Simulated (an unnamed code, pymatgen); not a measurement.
# InAg₂Te₄As: calculated diffraction lines

Space group I-4m2 (no. 119), a = 5.9635 Å, c = 12.0584 Å.

```
site  atom    x    y       z
  4e    Te    0    0  0.2522
  4f    Te    0  1/2  0.0066
  2a    In    0    0       0
  2d    Ag  1/2    0     1/4
  2b    Ag  1/2  1/2       0
  2c    As    0  1/2     1/4
```

The structure is made up (other elements in a known structure type) and was relaxed with DFT (PBE) in that symmetry; it need not be stable.

Q: Which lines appear with neutrons of λ = 1.5402 Å (absorption by In left out) between 0° and 45°, and how strong are they (lines of intensity 0.1 or more; isotropic B of 0.76 Å² (Te), 0.71 Å² (In), 0.7 Å² (Ag) and 1.07 Å² (As))?

| 2θ (°) | d (Å) | I | hkl |
| --- | --- | --- | --- |
| 14.677 | 6.0292 | 0.6 | 002 |
| 16.566 | 5.3455 | 1.7 | 101 |
| 21.046 | 4.2168 | 0.6 | 110 |
| 26.718 | 3.3331 | 0.3 | 103 |
| 29.601 | 3.0146 | 50.7 | 004 |
| 29.935 | 2.9817 | 100.0 | 200 |
| 33.492 | 2.6727 | 0.5 | 202 |
| 34.403 | 2.6040 | 0.8 | 211 |
| 36.604 | 2.4524 | 0.3 | 114 |
| 40.296 | 2.2358 | 0.8 | 105 |
| 40.551 | 2.2223 | 0.3 | 213 |
| 42.602 | 2.1199 | 99.6 | 204 |
| 42.846 | 2.1084 | 49.6 | 220 |

The strongest lines are 200 at 29.93°, 204 at 42.60° and 004 at 29.60°. Calculated with pymatgen: kinematic powder neutron diffraction, constant wavelength, bound coherent scattering lengths of natural elements, Lorentz factor 1/(sin² θ cos θ), nuclear scattering alone.

Intensity goes as |F|² × multiplicity × Lorentz factor, with F = Σ b exp(−B s²) × Σ exp 2πi(hx + ky + lz) over the elements, s = sin θ/λ (b in fm):

| hkl | s (Å⁻¹) | Te: b·T × phase sum | In: b·T × phase sum | Ag: b·T × phase sum | As: b·T × phase sum | abs F | m | L | I |
| --- | --- | --- | --- | --- | --- | --- | --- | --- | --- |
| 200 | 0.168 | 5.68 × (8.00) | 3.98 × (2.00) | 5.81 × (4.00) | 6.38 × (2.00) | 89.4 | 4 | 15.5 | 100.0 |
| 105 | 0.224 | 5.58 × (-0.28+0.83i) | 3.92 × (2.00) | 5.72 × (-2.00-2.00i) | 6.24 × (0.00+2.00i) | 7.7 | 8 | 9.0 | 0.8 |
| 004 | 0.166 | 5.68 × (7.94) | 3.99 × (2.00) | 5.81 × (4.00) | 6.39 × (2.00) | 89.1 | 2 | 15.8 | 50.7 |

For 200, |F| is 100 % of what all atoms in phase would give; for 105 it is 9 %.

What the underlying runs cost (InAg2Te4As), all on 4 threads of Arm Neoverse V2, shared host:

| program | run | level | atoms | k-mesh | cutoff | wall time |
| --- | --- | --- | --- | --- | --- | --- |
| pymatgen | neutron powder pattern | – | – | – | – | 1.4 s |
| unnamed code | cell relaxation | PBE | 8 | 7×7×7 | 420 eV | 61 s |

[Logs are printed without paths, hosts, clocks, repeated set-up lines and the standing remarks that a program may print on its own settings, such as how far it seeks lower states.]

[A formula made up here can match a known compound.]
